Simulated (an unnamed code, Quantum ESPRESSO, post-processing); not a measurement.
Computed results, one entry a study.

```json
{"subject": "5 layers of CaO(001) between Mo(100) leads: ballistic transmission", "lattice_ang": [[3.16, 0.0, 0.0], [0.0, 3.16, 0.0], [0.0, 0.0, 46.2]], "atoms": [["Mo", 0.0, 0.0, 0.0], ["Mo", 0.5, 0.5, 0.0342], ["Mo", 0.0, 0.0, 0.0684], ["Mo", 0.5, 0.5, 0.1026], ["Mo", 0.0, 0.0, 0.1368], ["Mo", 0.5, 0.5, 0.171], ["Mo", 0.0, 0.0, 0.2052], ["Mo", 0.5, 0.5, 0.2394], ["Mo", 0.0, 0.0, 0.2736], ["Mo", 0.5, 0.5, 0.3078], ["O", 0.5, 0.5, 0.3576], ["Ca", 0.0, 0.0, 0.3576], ["O", 0.0, 0.0, 0.4117], ["Ca", 0.5, 0.5, 0.4117], ["O", 0.5, 0.5, 0.4658], ["Ca", 0.0, 0.0, 0.4658], ["O", 0.0, 0.0, 0.5199], ["Ca", 0.5, 0.5, 0.5199], ["O", 0.5, 0.5, 0.574], ["Ca", 0.0, 0.0, 0.574], ["Mo", 0.5, 0.5, 0.6238], ["Mo", 0.0, 0.0, 0.658], ["Mo", 0.5, 0.5, 0.6922], ["Mo", 0.0, 0.0, 0.7264], ["Mo", 0.5, 0.5, 0.7606], ["Mo", 0.0, 0.0, 0.7948], ["Mo", 0.5, 0.5, 0.829], ["Mo", 0.0, 0.0, 0.8632], ["Mo", 0.5, 0.5, 0.8974], ["Mo", 0.0, 0.0, 0.9316], ["Mo", 0.5, 0.5, 0.9658]], "method": "plane-wave DFT, PBE, GBRV ultrasoft pseudopotentials (and 3 further levels or steps)", "program": "Quantum ESPRESSO 7.5, the unnamed code and post-processing", "settings_of_one_run": "cutoff 40 Ry, smearing, Marzari-Vanderbilt smearing, smearing width 0.01 Ry, SCF threshold 1.00e-7 Ry, gbrv-pbe-1.5 potentials, 8×8×1 k-mesh, mpi ranks 4, pools 4, omp threads 1, 5 layers", "notes": "This run has no spin polarisation, although Mo can carry a moment. Points with over 2.5 times the mean carry 93 % of T, so the mean leans on few points, and the mesh was not tested. The geometry is as built, not relaxed, and the leads are short. A semilocal barrier gap is too small, so real barriers mostly pass less.", "results": {"conductance_from_t_at_the_fermi_level_a_cell": "1.3e-4 G₀", "conductance_per_area": "0.103 S/μm²", "lead_channels_per_spin": "1.62", "the_same_conductance_by_dft": "1.2e-4 G₀"}}
```

Wall times in the study that this comes from, which may hold more runs than are used here (PBE, Ca5Mo21O5, 31 atoms), on shared hosts:

| program | run | k-mesh | cutoff | hardware | wall time |
| --- | --- | --- | --- | --- | --- |
| unnamed code | SCF and transmission | 8×8×1 | 420 eV | 4 threads of Arm Neoverse V2 | 70 s |

Each time is that of one step. Some steps read the files of earlier runs, which need not all be listed here.

[Logs are printed without paths, hosts, clocks, repeated set-up lines and the standing remarks that a program may print on its own settings, such as how far it seeks lower states.]

[Hosts, paths, dates, database ids (printed as entryN), source tags and the programs' standing remarks are cut or masked in the printed files.]

[Maps of the electrostatic potential energy from the unnamed code leave out the sawtooth potential of an applied field or a dipole correction, so their vacuum need not be flat; planar profiles and work functions include it.]
